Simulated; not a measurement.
## Simulated STM of 2H-CrSTe, 2 layers, 2H stacking

What would an STM show on 2H-CrSTe, 2 layers, 2H stacking at several biases?

Main program and level: unnamed code; plane-wave DFT, r2SCAN-D4, built-in PAW, in the first sound run; inputs show where later runs differ.

Report form: the programs' logs are mostly left out.

## 1. The structure

The cell holds 6 atoms: 2 Te, 2 Cr and 2 S. Cell: a = 3.365 Å, b = 3.365 Å, c = 49.597 Å, α = 90.0°, β = 90.0°, γ = 120.0°. Vacuum lies along c.

## 2. Relaxing the slab

The starting cell is a guess, so the in-plane lattice and the atoms are relaxed first, with the slab cut off from its images along the normal.

Input file input.yaml:

```yaml
crystal:
  lattice:
    - [3.365, 0.0, 0.0]
    - [-1.6825, 2.9141754837, 0.0]
    - [0.0, 0.0, 49.597222188]
  atoms:
    - { symbol: Te, position: [0.3333333333, 0.6666666667, 0.406272753] }
    - { symbol: Cr, position: [0.0, 0.0, 0.4426400387] }
    - { symbol: S, position: [0.3333333333, 0.6666666667, 0.4682441893] }
    - { symbol: Te, position: [0.0, 0.0, 0.5317558107] }
    - { symbol: Cr, position: [0.3333333333, 0.6666666667, 0.5681230964] }
    - { symbol: S, position: [0.0, 0.0, 0.593727247] }
  periodic: [true, true, false]
kpoints:
  mp_grid: { grid: [9, 9, 1] }
hamiltonian:
  xc: r2scan
  dispersion: d4
scf:
  occupations: { method: fermi_dirac, width: 0.05 }
  convergence: { dr2_threshold: 1.0e-09 }
relax:
  f_tol: 0.015
  max_steps: 90
  cell: {}
output:
  write_potential: true
  write_density: true
  volumetric_format: npy
```

On the command line:

```bash
> dft run input.yaml --threads 4 --pin off --max-ram 6144MiB --backend cpu --events-out ev --progress --plain --runs-dir out
```

Wall time 1.8 min (4 threads of AMD EPYC 7R43, shared host); peak memory 1.9 GiB; 6.8 min of CPU time.

This run has no spin polarisation, although Cr can carry a moment.

The steps of the relaxation:

```
step  energy less that of the first step (eV)  largest force component (eV/Å)  volume (Å³)
   1                                   0.0000                          0.3753       486.36
   2                                  -0.1295                          0.2386       455.14
   3                                  -0.1305                          0.0854       458.77
   4                                  -0.1341                          0.0494       458.43
   5                                  -0.1343                          0.0298       457.60
   6                                  -0.1344                          0.0021       457.74
  7*                                  -0.1327                          0.0023       457.74
```

Relaxation steps marked * repeat the geometry before them on a plane-wave basis chosen anew for their cell, so energy and pressure can jump there.

The run keeps the 6 symmetry operations that it works with, so distortions that break them were not tested.

```
cell as run  before  after  change
      a (Å)   3.365  3.264  -3.0 %
      b (Å)   3.365  3.264  -3.0 %
```

The atoms that moved most (Å, along periodic axes as changes of fractional coordinates times the final cell, across vacuum about the mean position):

```
atom     dx     dy      dz  length
  S6  0.000  0.000   0.150   0.150
 Cr2  0.000  0.000  -0.133   0.133
 Te1  0.000  0.000  -0.124   0.124
 Cr5  0.000  0.000   0.088   0.088
 Te4  0.000  0.000   0.084   0.084
  S3  0.000  0.000  -0.064   0.064
```

The relaxed structure:

```xyz
6
Lattice="3.2645 0.0000 0.0000 -1.6322 2.8271 0.0000 0.0000 0.0000 49.5972" Properties=species:S:1:pos:R:3
Te    0.0000    1.8848   20.0261
Cr    0.0000    0.0000   21.8204
S     0.0000    1.8848   23.1595
Te    0.0000    0.0000   26.4579
Cr    0.0000    1.8848   28.2649
S     0.0000    0.0000   29.5968
```

Numbers from this step:

```yaml
energy_at_zero_smearing: -22568.9707 eV
```

The lattice constant a goes from 3.365 to 3.264 Å.

## 3. Band densities for the images

This step: plane-wave DFT, r2SCAN-D4, built-in PAW; Tersoff-Hamann images.

In the Tersoff-Hamann model the current follows the density of the states between the Fermi level and the bias, at the tip's place. That density is a faint tail, so the mesh is dense, empty bands are added and converged tightly, and narrow windows give the spectrum.

The cell differs from the one that the last finished run ended in (c 49.597 → 26.571 Å).

Input file input.yaml:

```yaml
crystal:
  lattice:
    - [3.2644948529, 0.0, 0.0]
    - [-1.6322474265, 2.8271354732, 0.0]
    - [0.0, 0.0, 26.5706402225]
  atoms:
    - { symbol: Te, position: [0.3333333333, 0.6666666667, 0.3199019643] }
    - { symbol: Cr, position: [0.0, 0.0, 0.3874319928] }
    - { symbol: S, position: [0.3333333333, 0.6666666667, 0.4378279684] }
    - { symbol: Te, position: [0.0, 0.0, 0.5619643098] }
    - { symbol: Cr, position: [0.3333333333, 0.6666666667, 0.6299714369] }
    - { symbol: S, position: [0.0, 0.0, 0.6800980357] }
kpoints:
  mp_grid: { grid: [24, 24, 1] }
hamiltonian:
  xc: r2scan
  dispersion: d4
scf:
  occupations: { method: fermi_dirac, width: 0.05 }
  convergence: { dr2_threshold: 1.0e-09 }
  n_extra_bands: 13
efield:
  axis: 3
  dipole_correction: true
  ramp_position: 0.97
  ramp_width: 0.06
output:
  band_densities:
    - { e_range: [-1.0, 0] }
    - { e_range: [-1.5, 0] }
    - { e_range: [-2.5, 0] }
    - { e_range: [0, 1.0] }
    - { e_range: [0, 1.5] }
    - { e_range: [0, 2.5] }
    - { e_range: [-3.0, -2.8] }
    - { e_range: [-2.8, -2.6] }
    - { e_range: [-2.6, -2.4] }
    - { e_range: [-2.4, -2.2] }
    - { e_range: [-2.2, -2.0] }
    - { e_range: [-2.0, -1.8] }
    - { e_range: [-1.8, -1.6] }
    - { e_range: [-1.6, -1.4] }
    - { e_range: [-1.4, -1.2] }
    - { e_range: [-1.2, -1.0] }
    - { e_range: [-1.0, -0.8] }
    - { e_range: [-0.8, -0.6] }
    - { e_range: [-0.6, -0.4] }
    - { e_range: [-0.4, -0.2] }
    - { e_range: [-0.2, 0.0] }
    - { e_range: [0.0, 0.2] }
    - { e_range: [0.2, 0.4] }
    - { e_range: [0.4, 0.6] }
    - { e_range: [0.6, 0.8] }
    - { e_range: [0.8, 1.0] }
    - { e_range: [1.0, 1.2] }
    - { e_range: [1.2, 1.4] }
    - { e_range: [1.4, 1.6] }
    - { e_range: [1.6, 1.8] }
    - { e_range: [1.8, 2.0] }
    - { e_range: [2.0, 2.2] }
    - { e_range: [2.2, 2.4] }
    - { e_range: [2.4, 2.6] }
    - { e_range: [2.6, 2.8] }
    - { e_range: [2.8, 3.0] }
  band_residual_tolerance: 0.0001
  dos: { projected: true, e_range: [-5, 4] }
  write_potential: true
  write_density: true
  volumetric_format: npy
```

The job ended after 80 s (4 threads; peak memory 1.7 GiB; 5.2 min of CPU time).

Numbers from this step:

| Property | Result |
| --- | --- |
| energy at zero smearing | -22568.9731 eV |
| work function, upper face | 5.817 eV |
| work function, lower face | 3.948 eV |
| dipole along the normal | -0.09531 e·Å |
| decay constant at -1 V | 1.338 Å⁻¹ |
| decay constant at -1.5 V | 1.342 Å⁻¹ |
| decay constant at -2.5 V | 1.417 Å⁻¹ |
| decay constant at +1 V | 1.282 Å⁻¹ |
| decay constant at +1.5 V | 1.274 Å⁻¹ |
| decay constant at +2.5 V | 1.170 Å⁻¹ |
| step between the vacuum levels | 1.869 eV |

Tip height over the top atom over a1 and a2. Constant current at the density 2.853e-07 e/Å^3, sample bias +1.5 V.

Ten even steps from '_' (4.982 Å) to '@' (5.022 Å):
```
@@@@@@%%##**++==--::::::::::::--==++**##%%@@@@@@
@@@@%%##**++====::::::..::::::====++**##%%@@@@@@
%%%%##****====::::........::::====****##%%%%@@@@
%%##****====::::....__....::::====****##%%%%%%%%
##**++====::::..________..::::====++**####%%%%##
**++====::::..__________..::::====++****######**
++====::::..____________..::::====++************
==--::::..______________..::::--====++++**++++==
--::::....____________....::::--======++++======
::::::..______________..::::::--==============--
::::......________......::::::----========----::
::::::..............::::::::::--------------::::
::::::::::::::::::::::::::::::------------::::::
::::::::::::::::::::::::::::--------------::::::
----============--------------::::::::----------
======================--------::::::--------====
++++++****++++++========------::::------========
****************++======------::------======++**
############****++++====------------====++++****
%%%%%%%%%%####****++====----------====++****####
%%@@@@%%%%%%##**++====----::::----====++**##%%%%
@@@@@@@@%%%%##**++====--::::::--====++**##%%%%@@
@@@@@@@@%%##****====--::::::::--====****##%%@@@@
@@@@@@%%%%##**++==--::::::::::--==++**##%%%%@@@@
```
Columns: a1 from 0 to 0.958; rows upwards: a2 from 0 to 0.958.

Tip height over the top atom over a1 and a2. Constant current at the density 3.628e-05 e/Å^3, sample bias +1 V.

Ten even steps from '_' (2.88 Å) to '@' (3.12 Å):
```
@@@@@@%%%%##**++==--::::::::--==++**##%%%%@@@@@@
@@@@%%%%##**++==--::::::::::--==++**##%%%%@@@@@@
@@%%%%##**++==--::::....::::--==++**##%%%%@@@@@@
%%%%##**++==--::..........::--==++**##%%%%%%%%%%
####**++==--::....____....::--==++**####%%%%%%%%
****++==--::....______....::--==++****##########
++++==--::....________....::--==++++************
====--::....__________....::--====++++******++++
==--::::..____________..::::--======++++++++====
--::::....__________....::::----==============--
::::::................::::::--------------------
::::::::..........::::::::::------------------::
::::::::::::::::::::::::::::::::::::::::::::::::
--------------------------::::::::::::::::::----
====================------::::::::::::::::------
==++++++++++++++======----::::::::::::::----====
++************++++====----::::::::::::----====++
**##########****++++==----::::::::::----==++++**
##%%%%%%%%####****++==----::::::::----==++****##
%%%%%%%%%%%%##****++==----::::::----==++****##%%
@@@@@@@@%%%%##****++==----::::----==++****##%%%%
@@@@@@@@%%%%##**++====----::----====++**##%%%%@@
@@@@@@@@%%%%##**++==----::::----==++**##%%%%@@@@
@@@@@@@@%%##**++====--::::::--====++**##%%@@@@@@
```
Columns: a1 from 0 to 0.958; rows upwards: a2 from 0 to 0.958.

Tip height over the top atom over a1 and a2. Constant current at the density 3.302e-07 e/Å^3, sample bias -1.5 V.

Ten even steps from '0' (4.969 Å) to '9' (5.033 Å):
```
999876554322223455678999
998776543222223456778999
987765432111123456778999
877654321111123456778888
766543210000123456677887
655432100000123455677777
554321000000123455667766
443210000000123445566655
432110000001123445555554
322110000011223444555444
322110000112233344444433
222111111122233344444333
322222222223333344443333
333333333333333333333333
444444444443333333333334
455555554444443333344444
556666555544443333444455
667776665554443334445556
777777766554443344455667
888887776554433344556777
999988776544333344567788
999988765543333345567889
999987765443333445677899
999987654433233445678999
```
Columns: a1 from 0 to 0.958; rows upwards: a2 from 0 to 0.958.

Tip height over the top atom over a1 and a2. Constant current at the density 4.202e-07 e/Å^3, sample bias -2.5 V.

Values in Å, 12 rows by 16 columns, each cell a mean:
```
5.042 5.038 5.028 5.018 5.004 4.993 4.983 4.979 4.980 4.986 4.997 5.008 5.022 5.031 5.040 5.042
5.033 5.026 5.014 5.003 4.989 4.980 4.973 4.972 4.977 4.986 4.999 5.010 5.023 5.030 5.036 5.037
5.018 5.010 4.997 4.987 4.975 4.968 4.966 4.968 4.976 4.985 4.998 5.008 5.019 5.024 5.026 5.025
5.002 4.994 4.982 4.973 4.965 4.962 4.963 4.967 4.977 4.986 4.997 5.005 5.012 5.014 5.014 5.010
4.988 4.982 4.974 4.968 4.964 4.963 4.966 4.971 4.979 4.986 4.994 4.999 5.002 5.003 5.000 4.996
4.982 4.978 4.974 4.972 4.971 4.972 4.974 4.978 4.983 4.986 4.990 4.993 4.993 4.993 4.990 4.987
4.986 4.985 4.984 4.984 4.984 4.984 4.985 4.985 4.986 4.987 4.988 4.988 4.988 4.988 4.987 4.986
4.997 4.999 5.000 5.000 4.999 4.998 4.995 4.992 4.989 4.988 4.986 4.986 4.987 4.989 4.991 4.994
5.013 5.016 5.017 5.016 5.012 5.008 5.001 4.996 4.991 4.988 4.986 4.988 4.991 4.996 5.002 5.008
5.028 5.030 5.030 5.027 5.020 5.013 5.004 4.997 4.990 4.988 4.988 4.992 4.999 5.007 5.016 5.022
5.039 5.040 5.037 5.031 5.021 5.012 5.001 4.993 4.988 4.987 4.991 4.998 5.009 5.018 5.028 5.035
5.044 5.042 5.036 5.028 5.015 5.005 4.994 4.987 4.984 4.986 4.995 5.004 5.017 5.027 5.037 5.042
```
Columns: a1 from 0 to 0.958; rows upwards: a2 from 0 to 0.958.

Density over a1 and a2. Constant height 5 Å over the top atom, sample bias +2.5 V.

Ten even steps from '0' (2.16 × 1e-6 e/Å³) to '9' (2.23 × 1e-6 e/Å³):
```
999877654333333456778999
998776543222223456778999
987765432211223456778999
877654321111123456778888
776543211001123456778888
665432100000123456677877
654321000000123456677776
543211000001123456677766
432210000001223456666665
432110000011234455666554
332111001112334555665554
332211111223344555655544
332222222233445555555544
433333333344455555555544
444444444445555555555554
555555555555555555555555
666666666655555555555566
677777666666655555666666
777777777666555555666777
888888777665555555667778
999988877655555555677888
999988776655444556677889
999988766544444456678899
999987665443334456678999
```
Columns: a1 from 0 to 0.958; rows upwards: a2 from 0 to 0.958.

The local density of states 4 A over the top atom by energy, zero at the Fermi level; values in e/(Å³ eV):

```csv
energy (eV),mean over the cell,over S (atom 6),over Cr (atom 5)
-2.90,9.4e-7,1.2e-6,8.8e-7
-2.70,7.3e-8,9.0e-8,6.6e-8
-2.50,6.2e-7,8.2e-7,5.2e-7
-2.30,2.7e-6,3.0e-6,2.5e-6
-2.10,1.4e-6,2.1e-6,1.0e-6
-1.90,3.7e-6,6.6e-6,2.2e-6
-1.70,2.4e-6,4.3e-6,1.3e-6
-1.50,4.0e-8,4.6e-8,3.7e-8
-1.30,2.7e-7,4.7e-7,1.1e-7
-1.10,3.9e-8,5.3e-8,2.7e-8
-0.90,5.4e-7,9.3e-7,1.9e-7
-0.70,3.1e-6,5.1e-6,1.4e-6
-0.50,2.8e-6,3.9e-6,2.1e-6
-0.30,5.6e-6,6.7e-6,4.9e-6
-0.10,1.1e-5,1.3e-5,1.1e-5
0.10,8.3e-6,8.9e-6,8.0e-6
0.30,1.7e-7,2.5e-7,1.3e-7
0.50,3.5e-7,5.3e-7,2.7e-7
0.70,3.2e-6,3.9e-6,2.7e-6
0.90,2.0e-6,2.7e-6,1.5e-6
1.10,9.3e-7,1.1e-6,8.3e-7
1.30,1.1e-6,1.4e-6,9.8e-7
1.50,6.1e-6,6.3e-6,5.6e-6
1.70,2.8e-5,2.7e-5,2.6e-5
1.90,4.6e-5,4.6e-5,4.5e-5
2.10,1.1e-5,1.1e-5,1.0e-5
2.30,6.0e-6,7.3e-6,5.6e-6
2.50,1.9e-6,3.1e-6,1.6e-6
2.70,1.4e-5,1.8e-5,1.4e-5
2.90,3.8e-6,6.8e-6,2.7e-6
```

States from -1 to 0 eV. Table of planar mean of the window's density by height over the top atom:

```
height over the top atom (Å)  planar mean of the window's density (e/Å³)
                        1.50                                     0.00411
                        1.75                                     0.00209
                        2.00                                     0.00105
                        2.25                                      5.3e-4
                        2.50                                      2.7e-4
                        2.75                                      1.4e-4
                        3.00                                      6.9e-5
                        3.25                                      3.5e-5
                        3.50                                      1.8e-5
                        3.75                                      9.2e-6
                        4.00                                      4.7e-6
                        4.25                                      2.4e-6
                        4.50                                      1.2e-6
                        4.75                                      6.4e-7
                        5.00                                      3.3e-7
                        5.25                                      1.7e-7
                        5.50                                      8.7e-8
                        5.75                                      4.5e-8
                        6.00                                      2.3e-8
                        6.25                                      1.2e-8
                        6.50                                      6.3e-9
                        6.75                                      3.2e-9
```

Projected DOS per atom over height of the atomic layer and energy from the Fermi level. Layers: Te Cr S Te Cr S from below.

Values in states/eV, 22 rows by 6 columns, each cell a mean:
```
0.01 0.04 0.01 0.06 0.01 0.00
0.10 0.02 0.00 0.30 0.05 0.01
0.38 0.15 0.07 1.12 1.07 0.57
1.01 1.05 0.53 0.65 0.99 0.49
0.66 1.12 0.48 0.39 1.17 0.82
0.39 1.54 1.01 0.44 1.85 0.97
0.34 1.32 0.65 0.33 0.75 0.20
0.43 1.09 0.24 0.74 3.05 0.32
0.77 3.65 0.33 0.30 2.18 0.13
0.15 1.47 0.08 0.01 0.32 0.14
0.01 0.31 0.18 0.05 0.58 0.28
0.08 1.11 0.25 0.29 2.79 0.54
0.21 2.14 0.42 0.37 1.02 0.10
0.52 1.35 0.15 0.86 1.09 0.39
0.61 0.86 0.27 1.49 1.24 0.94
1.79 1.30 1.23 0.59 0.45 0.32
0.43 0.34 0.26 0.37 1.17 0.99
0.48 1.36 1.25 0.48 1.09 1.28
0.54 0.88 1.17 0.61 0.57 1.08
0.57 0.46 0.73 0.92 0.63 1.23
0.85 0.56 1.14 0.62 0.40 0.77
0.75 0.43 0.90 0.38 0.26 0.58
```
Columns: height of the atomic layer (Å) from 8.5 to 18.1 (not evenly spaced); rows upwards: energy from the Fermi level (eV) from -4.97 to 3.92.

Band density in the ca plane at fractional y = 0.667, with atoms of Te and S and Cr within 0.2 Å of it.

Ten steps, logarithmic in the rise over the least value, from '0' (0.0 Å⁻³) to '9' (1.4 Å⁻³), each cell a mean:
```
00000000000000000002331100000000111112211111
00000000000000000002331100000000111112211111
00000000000000000001221111100000111113432211
00000000000000000001111112210000001125753321
00000000000000000000002213421000001258986421
00000000000000000000002213421000001368986421
00000000000000000000111222320000001135764321
00000000000000000001221111100000111113432211
```
Columns run along c (16.0 Å, from fractional 0.11 to 0.71 of the cell), rows up along a (3.3 Å). Atoms in or near the plane, at fractional coordinates: Te at (0.32, 0.33), S at (0.44, 0.33), Cr at (0.63, 0.33).

Band density in the ca plane at fractional y = 0.667, with atoms of Te and S and Cr within 0.2 Å of it.

Values in units of 1e-1 Å⁻³, 5 rows by 16 columns, each cell a mean:
```
0.0 0.0 0.0 0.0 0.0 0.1 0.1 0.9 0.2 0.1 0.0 0.2 0.4 0.4 0.2 0.2
0.0 0.0 0.0 0.0 0.0 0.1 0.2 0.6 0.2 0.2 0.0 0.2 0.4 0.6 0.6 0.2
0.0 0.0 0.0 0.0 0.0 0.1 0.1 0.1 0.3 0.7 0.1 0.1 0.2 4.1 5.3 0.4
0.0 0.0 0.0 0.0 0.0 0.1 0.1 0.1 0.3 0.9 0.2 0.0 0.2 6.8 8.6 0.5
0.0 0.0 0.0 0.0 0.0 0.1 0.2 0.4 0.3 0.3 0.1 0.1 0.3 1.2 1.4 0.3
```
Columns run along c (16.0 Å, from fractional 0.11 to 0.71 of the cell), rows up along a (3.3 Å). Atoms in or near the plane, at fractional coordinates: Te at (0.32, 0.33), S at (0.44, 0.33), Cr at (0.63, 0.33).

(Part 1 of 2 ends here.)

[Logs are printed without paths, hosts, clocks, repeated set-up lines and the standing remarks that a program may print on its own settings, such as how far it seeks lower states.]

[Hosts, paths, dates, database ids (printed as entryN), source tags and the programs' standing remarks are cut or masked in the printed files.]
